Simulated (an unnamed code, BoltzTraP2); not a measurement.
## Na3SeI (invented, antiperovskite type): deformation potentials from strained cells

Wanted: volume and shear deformation potentials of Na3SeI (invented, antiperovskite type), with elastic constants from the same runs. The cell was relaxed beforehand at this level; its volume lies 30.0 % under that of the starting entry.

Method: DFT LDA, scalar-relativistic, plane waves, PAW, in the unnamed code.

### 1. Set-up

It takes space group Pm-3m (No. 221, cubic). The conventional cell has a = 5.330 Å, b = 5.330 Å, c = 5.330 Å, α = 90.00°, β = 90.00°, γ = 90.00°. Nearest to I lie 12 Na at 3.77 Å. Nearest to Se lie 6 Na at 2.67 Å. Nearest to Na lie 2 Se at 2.67 Å and 8 Na at 3.77 Å and 4 I at 3.77 Å. Farther neighbours and most contacts between anions are not listed.

### 2. Tight relaxation

The runs that follow take small differences, which need a base closer to rest than an ordinary relaxation gives.

The input, input.yaml:

```yaml
crystal:
  lattice:
    - [5.3300933489, 0.0, 0.0]
    - [0.0, 5.3300933489, 0.0]
    - [0.0, 0.0, 5.3300933489]
  atoms:
    - { symbol: I, position: [0.0, 0.0, 0.0] }
    - { symbol: Se, position: [0.5, 0.5, 0.5] }
    - { symbol: Na, position: [0.5, 0.5, 0.0] }
    - { symbol: Na, position: [0.5, 0.0, 0.5] }
    - { symbol: Na, position: [0.0, 0.5, 0.5] }
kpoints:
  mp_grid: { grid: [6, 6, 6] }
hamiltonian:
  xc: lda
scf:
  occupations: { method: fixed }
output:
  forces: true
  stress: true
  eigenvalues: true
relax:
  adjacent_minimum: "off"
  f_tol: 0.001
  max_steps: 60
  cell: { stress_tol: 0.01 }
```

Run with:

```bash
$ dft run input.yaml --threads 4 --pin off --max-ram 9216MiB --backend cpu --events-out ev --progress --plain --runs-dir out
```

Numbers of over 12 decimals in the logs are rounded to 6 here.

The program printed:

```text
Engine: dft, x86_64-unknown-linux-gnu
Pseudopotentials: kind: paw
Pseudopotential: I, paw, valence charge 17, recommended cutoff 420 eV (normal), I.paw
Pseudopotential: Se, paw, valence charge 16, recommended cutoff 420 eV (normal), Se.paw
Pseudopotential: Na, paw, valence charge 9, recommended cutoff 420 eV (normal), Na.paw
Functional definition: SPW92
  exchange = slater_x
  correlation = pw_c
[...]
F+E_penalty+E_count = -17144.20823269 eV   max|allowed force component| = 2.334e-29 eV/Å   (the final SCF, on the basis selected at the relaxed cell)
  cell:  # Å, volume = 151.2186 Å³
    - [5.327642, 0, 0]
    - [0, 5.327642, 0]
    - [0, 0, 5.327642]
  atoms:
    - { symbol: I, position: [0, 0, 0] }
    - { symbol: Se, position: [0.5, 0.5, 0.5] }
    - { symbol: Na, position: [0.5, 0.5, 0] }
    - { symbol: Na, position: [0.5, 0, 0.5] }
    - { symbol: Na, position: [0, 0.5, 0.5] }
[key lines of the parts left out:]
SCF converged after 4 iterations
Free energy (F): -17144.208233 eV
Fermi energy:    2.500236 eV
P = ⅓ Tr σ = -0.0000 GPa (-0.000 kbar)
```

Wall time 2.4 s (4 threads of AMD EPYC 9R45, shared host); peak memory 0.55 GiB; 8.3 s of CPU time.

Little changed from the start: no atom moved by 0.005 Å and no cell edge by 0.1 %.

This step gave:

```
free energy                         : -17144.2082 eV
pressure                            : -3.38e-5 GPa
energy per atom                     : -3428.8416 eV
volume per atom                     : 30.24 Å³
VBM k                               : 0, 0, 0
CBM k                               : 0, 0, 0
gap on the ground-state mesh        : 2.225 eV
direct gap on the ground-state mesh : 2.225 eV
```

### 3. Curvature at the band edges

Central differences along 13 directions give the curvature at each extremum. Two step lengths are used, which the caption names.

The input, input.yaml:

```yaml
crystal:
  lattice:
    - [5.3276423858, 0.0, 0.0]
    - [0.0, 5.3276423858, 0.0]
    - [0.0, 0.0, 5.3276423858]
  atoms:
    - { symbol: I, position: [0.0, 0.0, 0.0] }
    - { symbol: Se, position: [0.5, 0.5, 0.5] }
    - { symbol: Na, position: [0.5, 0.5, 0.0] }
    - { symbol: Na, position: [0.5, 0.0, 0.5] }
    - { symbol: Na, position: [0.0, 0.5, 0.5] }
kpoints:
  mp_grid: { grid: [6, 6, 6] }
hamiltonian:
  xc: lda
scf:
  occupations: { method: gaussian, width: 0.01 }
  n_extra_bands: 11
output:
  eigenvalues: true
  eigenstates:
    kpoints:
      - [0.0, 0.0, 0.0]
      - [0.006783365, 0.0, 0.0]
      - [0.0, 0.006783365, 0.0]
      - [0.0, 0.0, 0.006783365]
      - [0.004796563, 0.004796563, 0.0]
      - [0.004796563, -0.004796563, 0.0]
      - [0.004796563, 0.0, 0.004796563]
      - [0.004796563, 0.0, -0.004796563]
      [... 151 more points cut here ...]
checkpoint:
  read: start.run
  write: ck
  compress: false
  write_wavefunctions: false
  write_every: 100000
```

The program printed:

```text
[...]
Crystal: 5 atoms, lattice volume = 151.219 Å³
Basis set: ecut = 420 eV, 2945 PW (Γ)
Bands: 41, of which v1, the nominal top of the filled ones, is band 30 counted from 1 (29 counted from 0)
Symmetry: 48 space group operations
[...]
k-points: 20 of 216
[...]
--- Band table (eV; the first three rows and the last of 20) ---
  k-point 0: bands = [... 26 lower, 1.1655, 2.5002, 2.5002, 2.5002, 4.7254, 6.7101, 6.7101, 9.6772, ... 7 higher]
  k-point 1: bands = [... 26 lower, 1.2232, 2.1580, 2.4269, 2.4269, 5.2435, 6.8480, 7.0790, 9.4727, ... 7 higher]
  k-point 2: bands = [... 26 lower, 1.3667, 1.6511, 2.2510, 2.2510, 6.2611, 7.2335, 7.7121, 9.2966, ... 7 higher]
  k-point 19: bands = [... 26 lower, 0.9787, 1.5402, 1.5402, 1.5402, 8.5169, 8.5169, 8.5169, 8.6068, ... 7 higher]
[key lines of the parts left out:]
SCF converged after 3 iterations
Free energy (F): -17144.208233 eV
Fermi energy:    3.612839 eV
```

Wall time 3.4 s (4 threads); peak memory 0.76 GiB; 13 s of CPU time.

Numbers from this step:

* gap: 2.225 eV
* least direct gap at the extrema: 2.225 eV

Principal masses from central differences at 0.008 and 0.03 1/Å; none where several bands meet, where no mass tensor could be fitted or where the gap at the point is too small for a parabola. Band extrema:

```
      band             point      k1      k2    k3  valleys in the zone  degeneracy  E - E_VBM (eV)  direct gap there (eV)  m1 (m_e)  m2 (m_e)  m3 (m_e)  DOS mass of one valley (m_e)  conductivity mass (m_e)  non-parabolicity (1/eV)
conduction                 Γ       0       0     0                    1           1           2.225                  2.225     0.238     0.238     0.238                         0.238                    0.238                        -
   valence                 Γ       0       0     0                    1           3               0                  2.225         -         -         -                             -                        -                        -
   valence  (0.19,0.19,-0.5)  0.1949  0.1949  -0.5                   12           1         -0.1921                  4.737     0.812      7.06      15.7                          4.49                     2.09                        -
```

The refined gap is 2.225 eV, within a few meV of the value on the ground-state mesh. The valence top is threefold here, which spin–orbit coupling would split.

### 4. Strained cell: uniform, +0.5 %

Uniform scaling of the cell gives the volume potentials and the stiffness against it.

The cell differs from the one that the last finished run ended in (a 5.328 → 5.354 Å, b 5.328 → 5.354 Å, c 5.328 → 5.354 Å).

The input, input.yaml:

```yaml
crystal:
  lattice:
    - [5.3542805977, 0.0, 0.0]
    - [0.0, 5.3542805977, 0.0]
    - [0.0, 0.0, 5.3542805977]
  atoms:
    - { symbol: I, position: [0.0, 0.0, 0.0] }
    - { symbol: Se, position: [0.5, 0.5, 0.5] }
    - { symbol: Na, position: [0.5, 0.5, 0.0] }
    - { symbol: Na, position: [0.5, 0.0, 0.5] }
    - { symbol: Na, position: [0.0, 0.5, 0.5] }
kpoints:
  mp_grid: { grid: [4, 4, 4] }
hamiltonian:
  xc: lda
scf:
  occupations: { method: gaussian, width: 0.01 }
  n_extra_bands: 9
output:
  forces: true
  stress: true
  eigenvalues: true
  eigenstates: { kpoints: [[0.0, 0.0, 0.0], [0.0, 0.0, 0.0]] }
  write_potential: true
  volumetric_format: npy
```

The program printed:

```text
[...]
Crystal: 5 atoms, lattice volume = 153.498 Å³
Basis set: ecut = 420 eV, 2969 PW (Γ)
Bands: 39, of which v1, the nominal top of the filled ones, is band 30 counted from 1 (29 counted from 0)
Symmetry: 48 space group operations
[...]
k-points: 10 of 64
[...]
k-point 0: bands = [... 26 lower, 1.0770, 2.3834, 2.3834, 2.3834, 4.5841, 6.5950, 6.5950, 9.5540, ... 5 higher]
  k-point 1: bands = [... 26 lower, 1.1977, 1.7823, 2.2331, 2.2331, 5.5759, 6.8989, 7.3015, 9.2324, ... 5 higher]
  k-point 2: bands = [... 26 lower, 1.3705, 1.3705, 2.0295, 2.0295, 6.9559, 7.3322, 7.4780, 8.5097, ... 5 higher]
  k-point 9: bands = [... 26 lower, 0.8960, 1.4470, 1.4470, 1.4470, 8.3652, 8.3652, 8.3652, 8.4432, ... 5 higher]
[key lines of the parts left out:]
SCF converged after 7 iterations
Free energy (F): -17144.205349 eV
Fermi energy:    3.483787 eV
P = ⅓ Tr σ = -0.2922 GPa (-2.922 kbar)
```

Wall time 0.69 s (4 threads); peak memory 0.51 GiB.

A gap read on the k-mesh alone can miss the band edges.

From the run's Fermi level; bands 1 to 30 are filled. Levels at the listed points:

```
k1  k2  k3  band 28 (eV)  band 29 (eV)  band 30 (eV)  band 31 (eV)  band 32 (eV)  band 33 (eV)
 0   0   0          -1.1          -1.1          -1.1           1.1         3.111         3.111
 0   0   0          -1.1          -1.1          -1.1           1.1         3.111         3.111
```

The pressure is -0.29 GPa.

### 5. Strained cell: uniform, -0.5 %

The opposite sign, so that central differences cancel the even orders.

The cell differs from the one that the last finished run ended in (a 5.354 → 5.301 Å, b 5.354 → 5.301 Å, c 5.354 → 5.301 Å).

Changes to input.yaml since step 4:

```diff
@@ -2,5 +2,5 @@
   lattice:
-    - [5.3542805977, 0.0, 0.0]
-    - [0.0, 5.3542805977, 0.0]
-    - [0.0, 0.0, 5.3542805977]
+    - [5.3010041739, 0.0, 0.0]
+    - [0.0, 5.3010041739, 0.0]
+    - [0.0, 0.0, 5.3010041739]
   atoms:
```

The program printed:

```text
[...]
Crystal: 5 atoms, lattice volume = 148.962 Å³
Basis set: ecut = 420 eV, 2945 PW (Γ)
Bands: 39, of which v1, the nominal top of the filled ones, is band 30 counted from 1 (29 counted from 0)
Symmetry: 48 space group operations
[...]
k-points: 10 of 64
[...]
k-point 0: bands = [... 26 lower, 1.2569, 2.6210, 2.6210, 2.6210, 4.8705, 6.8273, 6.8273, 9.8030, ... 5 higher]
  k-point 1: bands = [... 26 lower, 1.3829, 1.9948, 2.4611, 2.4611, 5.8889, 7.1331, 7.5752, 9.5005, ... 5 higher]
  k-point 2: bands = [... 26 lower, 1.5643, 1.5643, 2.2444, 2.2444, 7.2610, 7.6997, 7.7124, 8.8375, ... 5 higher]
  k-point 9: bands = [... 26 lower, 1.0638, 1.6367, 1.6367, 1.6367, 8.6717, 8.6717, 8.6717, 8.7745, ... 5 higher]
[key lines of the parts left out:]
SCF converged after 7 iterations
Free energy (F): -17144.205247 eV
Fermi energy:    3.745766 eV
P = ⅓ Tr σ = 0.3172 GPa (3.172 kbar)
```

Run time: 0.72 s. Hardware: 4 threads; peak memory 0.5 GiB.

From the run's Fermi level; bands 1 to 30 are filled. Levels at the listed points:

```
k1  k2  k3  band 28 (eV)  band 29 (eV)  band 30 (eV)  band 31 (eV)  band 32 (eV)  band 33 (eV)
 0   0   0        -1.125        -1.125        -1.125         1.125         3.082         3.082
 0   0   0        -1.125        -1.125        -1.125         1.125         3.082         3.082
```

The pressure is 0.32 GPa.

The run ends at a pressure of 0.32 GPa.

### 6. Strained cell: along z, +0.5 %

A stretch along z lowers the symmetry: it can split degenerate edges and shift valleys on the z axis against those on x and y.

The cell differs from the one that the last finished run ended in (a 5.301 → 5.328 Å, b 5.301 → 5.328 Å, c 5.301 → 5.354 Å).

Changes to input.yaml since step 5:

```diff
@@ -2,5 +2,5 @@
   lattice:
-    - [5.3010041739, 0.0, 0.0]
-    - [0.0, 5.3010041739, 0.0]
-    - [0.0, 0.0, 5.3010041739]
+    - [5.3276423858, 0.0, 0.0]
+    - [0.0, 5.3276423858, 0.0]
+    - [0.0, 0.0, 5.3542805977]
   atoms:
```

The program printed:

```text
[...]
Crystal: 5 atoms, lattice volume = 151.975 Å³
Basis set: ecut = 420 eV, 2945 PW (Γ)
Bands: 39, of which v1, the nominal top of the filled ones, is band 30 counted from 1 (29 counted from 0)
Symmetry: 16 space group operations
[...]
k-points: 18 of 64
[...]
k-point 0: bands = [... 26 lower, 1.1412, 2.4611, 2.4615, 2.4615, 4.6780, 6.6563, 6.6871, 9.6257, ... 5 higher]
  k-point 1: bands = [... 26 lower, 1.2624, 1.8552, 2.3084, 2.3084, 5.6765, 6.9891, 7.3700, 9.3273, ... 5 higher]
  k-point 2: bands = [... 26 lower, 1.4360, 1.4360, 2.1018, 2.1018, 7.0542, 7.4454, 7.5571, 8.6274, ... 5 higher]
  k-point 17: bands = [... 26 lower, 0.9562, 1.5063, 1.5063, 1.5152, 8.4536, 8.4724, 8.4724, 8.5259, ... 5 higher]
[key lines of the parts left out:]
SCF converged after 7 iterations
Free energy (F): -17144.206897 eV
Fermi energy:    3.569773 eV
P = ⅓ Tr σ = -0.0978 GPa (-0.978 kbar)
```

The job ended after 0.91 s (4 threads; peak memory 0.54 GiB).

From the run's Fermi level; bands 1 to 30 are filled. Levels at the listed points:

```
k1  k2  k3  band 28 (eV)  band 29 (eV)  band 30 (eV)  band 31 (eV)  band 32 (eV)  band 33 (eV)
 0   0   0        -1.109        -1.108        -1.108         1.108         3.087         3.117
 0   0   0        -1.109        -1.108        -1.108         1.108         3.087         3.117
```

At this level the gap is 2.22 eV on the k-mesh of the self-consistent run, which can miss the band edges.

### 7. Strained cell: along z, -0.5 %

The opposite sign, so that central differences cancel the even orders.

The cell differs from the one that the last finished run ended in (c 5.354 → 5.301 Å).

Changes to input.yaml since step 6:

```diff
@@ -4,3 +4,3 @@
     - [0.0, 5.3276423858, 0.0]
-    - [0.0, 0.0, 5.3542805977]
+    - [0.0, 0.0, 5.3010041739]
   atoms:
```

The program printed:

```text
[...]
Crystal: 5 atoms, lattice volume = 150.463 Å³
Basis set: ecut = 420 eV, 2945 PW (Γ)
Bands: 39, of which v1, the nominal top of the filled ones, is band 30 counted from 1 (29 counted from 0)
Symmetry: 16 space group operations
[...]
k-points: 18 of 64
[...]
k-point 0: bands = [... 26 lower, 1.2066, 2.5403, 2.5403, 2.5411, 4.7735, 6.7335, 6.7648, 9.6979, ... 5 higher]
  k-point 1: bands = [... 26 lower, 1.3162, 1.9197, 2.3833, 2.3833, 5.7852, 7.0414, 7.5053, 9.4036, ... 5 higher]
  k-point 2: bands = [... 26 lower, 1.4968, 1.4968, 2.1698, 2.1698, 7.1597, 7.5956, 7.6190, 8.7175, ... 5 higher]
  k-point 17: bands = [... 26 lower, 1.0096, 1.5667, 1.5754, 1.5754, 8.5620, 8.5620, 8.5808, 8.6492, ... 5 higher]
[key lines of the parts left out:]
SCF converged after 7 iterations
Free energy (F): -17144.206863 eV
Fermi energy:    3.657288 eV
P = ⅓ Tr σ = 0.1053 GPa (1.053 kbar)
```

Elapsed: 0.92 s, on 4 threads; peak memory 0.55 GiB.

From the run's Fermi level; bands 1 to 30 are filled. Levels at the listed points:

```
k1  k2  k3  band 28 (eV)  band 29 (eV)  band 30 (eV)  band 31 (eV)  band 32 (eV)  band 33 (eV)
 0   0   0        -1.117        -1.117        -1.116         1.116         3.076         3.107
 0   0   0        -1.117        -1.117        -1.116         1.116         3.076         3.107
```

The run ends at a pressure of 0.11 GPa.

### 8. Strained cell: shear along [111], +0.5 %

A shear along [111] gives the trigonal potential and C44.

The cell differs from the one that the last finished run ended in (c 5.301 → 5.328 Å, α 90.0 → 89.4°, β 90.0 → 89.4°, γ 90.0 → 89.4°).

Changes to input.yaml since step 7:

```diff
@@ -2,5 +2,5 @@
   lattice:
-    - [5.3276423858, 0.0, 0.0]
-    - [0.0, 5.3276423858, 0.0]
-    - [0.0, 0.0, 5.3010041739]
+    - [5.3276423858, 0.0266382119, 0.0266382119]
+    - [0.0266382119, 5.3276423858, 0.0266382119]
+    - [0.0266382119, 0.0266382119, 5.3276423858]
   atoms:
```

The program printed:

```text
[...]
Crystal: 5 atoms, lattice volume = 151.207 Å³
Basis set: ecut = 420 eV, 2945 PW (Γ)
Bands: 39, of which v1, the nominal top of the filled ones, is band 30 counted from 1 (29 counted from 0)
Symmetry: 12 space group operations
[...]
k-points: 13 of 64
[...]
k-point 0: bands = [... 26 lower, 1.1864, 2.4668, 2.5192, 2.5192, 4.7258, 6.7112, 6.7112, 9.6672, ... 5 higher]
  k-point 1: bands = [... 26 lower, 1.2981, 1.8873, 2.3356, 2.3583, 5.7309, 7.0163, 7.4378, 9.3448, ... 5 higher]
  k-point 2: bands = [... 26 lower, 1.4618, 1.4717, 2.1319, 2.1413, 7.1067, 7.5191, 7.5892, 8.6731, ... 5 higher]
  k-point 12: bands = [... 26 lower, 0.9818, 1.5175, 1.5537, 1.5537, 8.4349, 8.5327, 8.5601, 8.5601, ... 5 higher]
[key lines of the parts left out:]
SCF converged after 7 iterations
Free energy (F): -17144.206594 eV
Fermi energy:    3.622479 eV
P = ⅓ Tr σ = 0.0029 GPa (0.029 kbar)
```

The job ended after 0.78 s (4 threads; peak memory 0.53 GiB).

From the run's Fermi level; bands 1 to 30 are filled. Levels at the listed points:

```
k1  k2  k3  band 28 (eV)  band 29 (eV)  band 30 (eV)  band 31 (eV)  band 32 (eV)  band 33 (eV)
 0   0   0        -1.156        -1.103        -1.103         1.103         3.089         3.089
 0   0   0        -1.156        -1.103        -1.103         1.103         3.089         3.089
```

The run ends at a pressure of 0.00 GPa.

(Continued in part 2 of 2.)

[Launcher and loader lines and one remark on files are left out of these logs.]

[Logs are printed without paths, hosts, clocks, repeated set-up lines and the standing remarks that a program may print on its own settings, such as how far it seeks lower states.]

[Hosts, paths, dates, database ids (printed as entryN), source tags and the programs' standing remarks are cut or masked in the printed files.]
